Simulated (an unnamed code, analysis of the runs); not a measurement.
# Conductance against length: (CH2)2 chain with nitrile ends, between Ag (111) faces with adatoms, and longer members, part 2 of 5

Wanted: G and thermopower along the series, and a fit against length.

unnamed code; DFT PBE, plane waves, PAW; relaxation of a junction, electrodes held but for their tips (the session's first sound run).

So far. Step 2 (Relaxation of the scattering region, 57 atoms, molecule …): The largest force component on a free atom ends at 0.027 eV/Å, under the limit of 0.05. The apex atoms end 10.53 Å apart, and their nearest bridge atoms lie at 2.28 Å (Ag–N) and 2.28 Å (Ag–N).

### Step 3. The open system, 57 atoms, molecule alkane C2, nitrile ends, units 2

This step: DFT PBE, plane waves, PAW; transmission of a junction between electrodes (unnamed code).

The cell is now read as a scatterer between two semi-infinite leads, named by two sites one period apart. The scattering states in its self-consistent potential are matched to the leads' states at each energy. A mesh across the current samples the surface zone of the faces.

input.yaml

```yaml
crystal:
  lattice:
    - [8.8034794258, 0.0, 0.0]
    - [4.4017397129, 7.6240368244, 0.0]
    - [0.0, 0.0, 24.5261945618]
  atoms:
    - { symbol: Ag, position: [0.833333333, 0.833333333, 0.0] }
    - { symbol: Ag, position: [0.833333333, 0.166666667, 0.0] }
    - { symbol: Ag, position: [0.833333333, 0.5, 0.0] }
    - { symbol: Ag, position: [0.166666667, 0.833333333, 0.0] }
    - { symbol: Ag, position: [0.166666667, 0.166666667, 0.0] }
    - { symbol: Ag, position: [0.166666667, 0.5, 0.0] }
    - { symbol: Ag, position: [0.5, 0.833333333, 0.0] }
    - { symbol: Ag, position: [0.5, 0.166666667, 0.0] }
    - { symbol: Ag, position: [0.5, 0.5, 0.0] }
    - { symbol: Ag, position: [0.944444444, 0.944444444, 0.097691617] }
    - { symbol: Ag, position: [0.944444444, 0.277777778, 0.097691617] }
    - { symbol: Ag, position: [0.944444444, 0.611111111, 0.097691617] }
    - { symbol: Ag, position: [0.277777778, 0.944444444, 0.097691617] }
    - { symbol: Ag, position: [0.277777778, 0.277777778, 0.097691617] }
    - { symbol: Ag, position: [0.277777778, 0.611111111, 0.097691617] }
    - { symbol: Ag, position: [0.611111111, 0.944444444, 0.097691617] }
    - { symbol: Ag, position: [0.611111111, 0.277777778, 0.097691617] }
    - { symbol: Ag, position: [0.611111111, 0.611111111, 0.097691617] }
    - { symbol: Ag, position: [0.055555556, 0.055555556, 0.195383235] }
    - { symbol: Ag, position: [0.055555556, 0.388888889, 0.195383235] }
    - { symbol: Ag, position: [0.055555556, 0.722222222, 0.195383235] }
    - { symbol: Ag, position: [0.388888889, 0.055555556, 0.195383235] }
    - { symbol: Ag, position: [0.388888889, 0.388888889, 0.195383235] }
    - { symbol: Ag, position: [0.388888889, 0.722222222, 0.195383235] }
    - { symbol: Ag, position: [0.722222222, 0.055555556, 0.195383235] }
    - { symbol: Ag, position: [0.722222222, 0.388888889, 0.195383235] }
    - { symbol: Ag, position: [0.722222222, 0.722222222, 0.195383235] }
    - { symbol: Ag, position: [0.5008660349, 0.5000398576, 0.2853243097] }
    - { symbol: "N", position: [0.5051074566, 0.5000012307, 0.3781766374] }
    - { symbol: C, position: [0.4707872483, 0.4999597508, 0.4239100748] }
    - { symbol: C, position: [0.4289417071, 0.4999079419, 0.4813352222] }
    - { symbol: C, position: [0.5710582929, 0.5000920581, 0.5186647778] }
    - { symbol: C, position: [0.5292127517, 0.5000402492, 0.5760899252] }
    - { symbol: "N", position: [0.4948925434, 0.4999987693, 0.6218233626] }
    - { symbol: H, position: [0.3003625294, 0.615818822, 0.4896848481] }
    - { symbol: H, position: [0.4165903986, 0.3838153161, 0.4896863892] }
    - { symbol: H, position: [0.6996374706, 0.384181178, 0.5103151519] }
    - { symbol: H, position: [0.5834096014, 0.6161846839, 0.5103136108] }
    - { symbol: Ag, position: [0.4991339651, 0.4999601424, 0.7146756903] }
    - { symbol: Ag, position: [0.277777778, 0.277777778, 0.804616765] }
    - { symbol: Ag, position: [0.277777778, 0.611111111, 0.804616765] }
    - { symbol: Ag, position: [0.277777778, 0.944444444, 0.804616765] }
    - { symbol: Ag, position: [0.611111111, 0.277777778, 0.804616765] }
    - { symbol: Ag, position: [0.611111111, 0.611111111, 0.804616765] }
    - { symbol: Ag, position: [0.611111111, 0.944444444, 0.804616765] }
    - { symbol: Ag, position: [0.944444444, 0.277777778, 0.804616765] }
    - { symbol: Ag, position: [0.944444444, 0.611111111, 0.804616765] }
    - { symbol: Ag, position: [0.944444444, 0.944444444, 0.804616765] }
    - { symbol: Ag, position: [0.388888889, 0.388888889, 0.902308383] }
    - { symbol: Ag, position: [0.388888889, 0.722222222, 0.902308383] }
    - { symbol: Ag, position: [0.388888889, 0.055555556, 0.902308383] }
    - { symbol: Ag, position: [0.722222222, 0.388888889, 0.902308383] }
    - { symbol: Ag, position: [0.722222222, 0.722222222, 0.902308383] }
    - { symbol: Ag, position: [0.722222222, 0.055555556, 0.902308383] }
    - { symbol: Ag, position: [0.055555556, 0.388888889, 0.902308383] }
    - { symbol: Ag, position: [0.055555556, 0.722222222, 0.902308383] }
    - { symbol: Ag, position: [0.055555556, 0.055555556, 0.902308383] }
kpoints:
  mp_grid: { grid: [4, 4, 1] }
scf:
  occupations: { method: fermi_dirac, width: 0.1 }
hamiltonian:
  xc: pbe
output:
  transmission: { leads: [[48, 8]], e_range: [-0.7, 0.7], de: 0.035, kmesh: [4, 4] }
  dos: { projected: true, e_range: [-5, 4] }
  write_potential: true
  write_density: true
  volumetric_format: npy
```

On the command line:

```
$ dft run input.yaml --threads 16 --pin off --max-ram 61440MiB --backend cuda --events-out ev --progress --plain --runs-dir out --max-vram 78GiB
```

Numbers of over 12 decimals in the logs are rounded to 6 here.

Log:

```text
[...]
Crystal: 57 atoms, lattice volume = 1646.150 Å³
Basis set: ecut = 420 eV, 32235 PW (Γ)
Bands: 554, of which v1, the nominal top of the filled ones, is band 462 counted from 1 (461 counted from 0)
Symmetry: 2 space group operations
[...]
k-points: 10 of 16
[...]
SCF iter   1: F=—  HF=-358583.740980 eV  |F-HF|=—  |Δ(HF+E_count)|=         —  Δρ=2.18e-3  dr2=2.24e0  ethr=1.77e-3  ⟨swp⟩=5.1  Hψ=19331  notcnv=0  defer=603
[...]
SCF iter   6: F=—  HF=-358583.124519 eV  |F-HF|=—  |Δ(HF+E_count)|=   8.33e-2  Δρ=5.86e-4  dr2=2.50e-2  ethr=2.64e-5  ⟨swp⟩=2.0  Hψ=9442  notcnv=0  defer=581
[...]
SCF iter   9: F=—  HF=-358583.135621 eV  |F-HF|=—  |Δ(HF+E_count)|=   4.71e-3  Δρ=2.84e-5  dr2=4.61e-5  ethr=1.55e-8  ⟨swp⟩=2.2  Hψ=9602  notcnv=0  defer=578
[...]
SCF iter  11: F=-358583.135613 eV  HF=-358583.135613 eV  |F-HF|=4.16e-8  |Δ(HF+E_count)|=   1.91e-7  Δρ=2.00e-6  dr2=8.92e-8  ethr=1.08e-11  ⟨swp⟩=11.3  Hψ=26307  notcnv=0
SCF 1 converged in 11 iterations: F = -358583.135613 eV  dr2 = 8.92e-8
[...]
transmission: 34 of 310 steps passed
transmission: 63 of 310 steps passed
[...]
transmission: 310 of 310 steps passed
[...]
SCF converged after 11 iterations
[...]
--- Transmission ---
  basis      : 583 plane waves across, 31 finite elements along
  points     : 10, standing for a mesh of 4 x 4
  on the GPU : 10 of these points
  filling    : by the input's occupations and mesh, since the crystals that have channels conduct as metals do. If one of these is a semiconductor, that mesh has misplaced its level
  energies   : 41 from -0.700000 to 0.700000 eV about the Fermi level, 0.035000 eV apart; the leads are filled to 0.000000 eV, and channels, transmission and decay are at 0.000000 eV
  crystal 0  : Ag9, at the sites [48, 8], period 2.3960 Å, over 11.98 Å; its Hamiltonian steps by up to 69.9 meV: too much for a lead, lay more layers or, if its atoms are ordered, name the step of that order
    offset         : up to 0.0000 Å between an atom of the period and one for which it stands
    filled         : 31.4 meV under the level at which it is neutral
    channels       : 7.687500e0 a spin
    conductance    : 8.8594e14 S/m² at 300 K; may be off by some 0.1 % by where its bands' edges are placed, 11.6 % from the k-mesh, 0.1 % from the distance to neutral
  junction   : crystal 0 to crystal 0, 0.50 to 22.63 Å
    transmission   : 1.306947e-3 a spin
    conductance    : 1.5627e11 S/m² at 300 K (1.0582e11 on every other point, 1.5530e11 on every other energy)
    error estimate : 0.6 % from the energy spacing and 122.3 % from band edges of the leads and from resonances (wavevectors taken as independent; lower de), 64.4 % from the k-mesh, 60.9 % from the steps of its leads' Hamiltonians or their offsets (lay more layers), 14.8 % from the distance to neutral
    resistance     : 6.3979e0 Ω µm² beyond half of each lead's own
```

Elapsed: 2.8 min, on 1 × NVIDIA GB200 with 16 threads of Arm Neoverse V2, shared host; peak memory 16 GiB.

This step gave:

- energy at zero smearing: -358582.8799 eV
- transmission at the energy nearest the Fermi level, one spin: 0.001307
- step of the lead's Hamiltonian: 69.9 meV
- conductance of the junction: 0.001354 G₀
- conductance of the bulk lead, a 3×3 cell, mean over the mesh: 7.674 G₀
- channels of the bulk lead, one spin, mean over the mesh: 7.688

Table of transmission, one spin by energy, zero at the Fermi level:

| energy (eV) | transmission, one spin |
| --- | --- |
| -0.700 | 1.4e-4 |
| -0.665 | 1.5e-4 |
| -0.630 | 1.7e-4 |
| -0.595 | 1.8e-4 |
| -0.560 | 2.1e-4 |
| -0.525 | 2.3e-4 |
| -0.490 | 2.6e-4 |
| -0.420 | 3.3e-4 |
| -0.385 | 3.7e-4 |
| -0.350 | 4.2e-4 |
| -0.315 | 5.1e-4 |
| -0.280 | 5.9e-4 |
| -0.245 | 7.7e-4 |
| -0.210 | 7.7e-4 |
| -0.175 | 7.3e-4 |
| -0.140 | 7.8e-4 |
| -0.105 | 8.7e-4 |
| -0.070 | 1.0e-3 |
| -0.035 | 0.00114 |
| 0.000 | 0.00131 |
| 0.035 | 0.00154 |
| 0.070 | 0.00180 |
| 0.105 | 0.00213 |
| 0.140 | 0.00255 |
| 0.175 | 0.00306 |
| 0.210 | 0.00374 |
| 0.245 | 0.00469 |
| 0.280 | 0.00625 |
| 0.315 | 0.00455 |
| 0.350 | 0.00508 |
| 0.385 | 0.00632 |
| 0.420 | 0.00821 |
| 0.490 | 0.0155 |
| 0.525 | 0.0226 |
| 0.560 | 0.0351 |
| 0.595 | 0.0590 |
| 0.630 | 0.111 |
| 0.665 | 0.237 |
| 0.700 | 0.580 |

Table of open channels of the lead, one spin by energy, zero at the Fermi level:

energy (eV), open channels of the lead, one spin and a bar from the least value:
```
   -0.700       5.69 
   -0.665       5.69 
   -0.595       5.69 
   -0.560       5.69 
   -0.490       6.06 ######
   -0.455       6.81 #################
   -0.420       6.81 #################
   -0.350       6.81 #################
   -0.315       7.56 ############################
   -0.280       7.56 ############################
   -0.210       7.69 ##############################
   -0.175       7.69 ##############################
   -0.105       7.69 ##############################
   -0.070       7.69 ##############################
   -0.035       7.69 ##############################
    0.000       7.69 ##############################
    0.035       7.69 ##############################
    0.070       7.69 ##############################
    0.105       7.69 ##############################
    0.175       7.69 ##############################
    0.210       7.69 ##############################
    0.280       7.69 ##############################
    0.315       7.31 ########################
    0.350       7.31 ########################
    0.420       7.31 ########################
    0.455       7.31 ########################
    0.490       7.31 ########################
    0.560       7.31 ########################
    0.595       7.31 ########################
    0.665       7.31 ########################
    0.700       7.31 ########################
```

Planar mean of the electrostatic potential energy, less the Fermi level against z:

```
z (Å)  planar mean of the electrostatic potential energy, less the Fermi level (eV)
  0.0                                                                         -12.0
  0.5                                                                         -7.28
  1.0                                                                         0.298
  1.5                                                                        -0.746
  2.0                                                                         -8.96
  2.5                                                                         -11.8
  3.0                                                                         -5.65
  3.5                                                                         0.827
  4.0                                                                         -2.31
  4.5                                                                         -10.2
  5.0                                                                         -11.0
  5.5                                                                         -3.63
  6.0                                                                          2.23
  6.5                                                                          2.57
  7.0                                                                          2.23
  7.5                                                                          2.57
  8.0                                                                          3.20
  8.5                                                                          3.18
  9.0                                                                          2.23
  9.5                                                                          1.78
 10.0                                                                          1.61
 10.5                                                                         0.920
 11.0                                                                          1.26
 11.5                                                                         0.477
 12.0                                                                        -0.579
 12.5                                                                        -0.659
 13.0                                                                         0.400
 13.5                                                                          1.33
 14.0                                                                         0.873
 14.5                                                                          1.59
 15.0                                                                          1.78
 15.5                                                                          2.16
 16.0                                                                          3.18
 16.5                                                                          3.25
 17.0                                                                          2.59
 17.5                                                                          2.21
 18.0                                                                          2.55
 18.5                                                                          2.30
 19.0                                                                         -3.10
 19.5                                                                         -10.8
 20.0                                                                         -10.5
 20.5                                                                         -2.72
 21.0                                                                         0.947
 21.5                                                                         -5.18
 22.0                                                                         -11.6
 22.5                                                                         -9.33
 23.0                                                                         -1.14
 23.5                                                                         0.482
 24.0                                                                         -6.83
```

By hand: the program gives 1.5627 × 10^11 S/m² over the cell's cross-section of 67.12 Å² = 6.712 × 10^-19 m², so one cell conducts 1.049 × 10^-7 S. Divided by G0 = 2e²/h = 7.748 × 10^-5 S this is 0.00135 G0, a resistance of 9534 kΩ.

The conductance is 0.00135 G₀. The value hangs on where a semilocal functional puts the molecule's levels, which is known only roughly. The lead's Hamiltonian steps by 69.9 meV, which the program calls too much for a lead. The largest term of the program's error estimate is 122 %, from band edges of the leads and from resonances.

### Step 4. Landauer integrals, 57 atoms

This step: Landauer integrals over the computed T(E), interpolated linearly between its energies (analysis of the runs above).

Conductance and thermopower are moments of T(E) over the thermal window; sliding the window along E stands for a gate that leaves T(E) rigid.

Numbers from this step:

```
conductance at 300 K, interpolated from T(E) : 0.001355 G₀
thermopower at 300 K                         : -32.21 μV/K
Lorenz number over L0                        : 1.054
```

T(E) held rigid; rough near sharp steps of T(E). Table of conductance at 300 K by shift of the leads' level:

```csv
shift of the leads' level (eV),conductance at 300 K (G₀)
-0.350,4.4e-4
-0.300,5.6e-4
-0.250,6.8e-4
-0.200,7.5e-4
-0.150,8.0e-4
-0.100,9.2e-4
-0.050,0.00110
0.000,0.00136
0.050,0.00170
0.100,0.00216
0.150,0.00280
0.200,0.00368
0.250,0.00471
0.300,0.00525
0.350,0.00587
```

T(E) held rigid; rough near sharp steps of T(E). Thermopower at 300 K against shift of the leads' level:

```
shift of the leads' level (eV)  thermopower at 300 K (μV/K)
                        -0.350                        -32.5
                        -0.300                        -31.4
                        -0.250                        -21.3
                        -0.200                        -10.9
                        -0.150                        -15.6
                        -0.100                        -24.2
                        -0.050                        -28.9
                         0.000                        -32.2
                         0.050                        -34.8
                         0.100                        -37.3
                         0.150                        -39.3
                         0.200                        -38.2
                         0.250                        -26.3
                         0.300                        -14.0
                         0.350                        -34.9
```

The two levels move by half the bias each and T(E) is held rigid. The current from the zero-bias T(E) by bias:

```csv
bias (V),current from the zero-bias T(E) (μA)
0.000,0
0.100,0.0106
0.200,0.0219
0.300,0.0348
0.400,0.0503
0.500,0.0693
0.600,0.0913
0.700,0.114
0.800,0.142
```

By hand, Mott's formula: S = −(π²k²T/3e) d ln T/dE, and π²k²T/3e = 7.33 μV/K × eV at 300 K. The computed T is 1.0e-3 at -0.070 eV and 0.00180 at +0.070 eV, so d ln T/dE ≈ 4.24 per eV and S ≈ -31.1 μV/K, against -32.2 from the integrals.

The thermopower is -32.2 μV/K. The Lorenz ratio is 1.05, where the Wiedemann-Franz law gives 1. These values rest on a semilocal level alignment and on the mesh across the current. Moving the level by up to 0.1 eV either way gives -37 to -24 μV/K.

(Part 2 of 5 ends here.)

[Logs are printed without paths, hosts, clocks, repeated set-up lines and the standing remarks that a program may print on its own settings, such as how far it seeks lower states.]

[Hosts, paths, dates, database ids (printed as entryN), source tags and the programs' standing remarks are cut or masked in the printed files.]
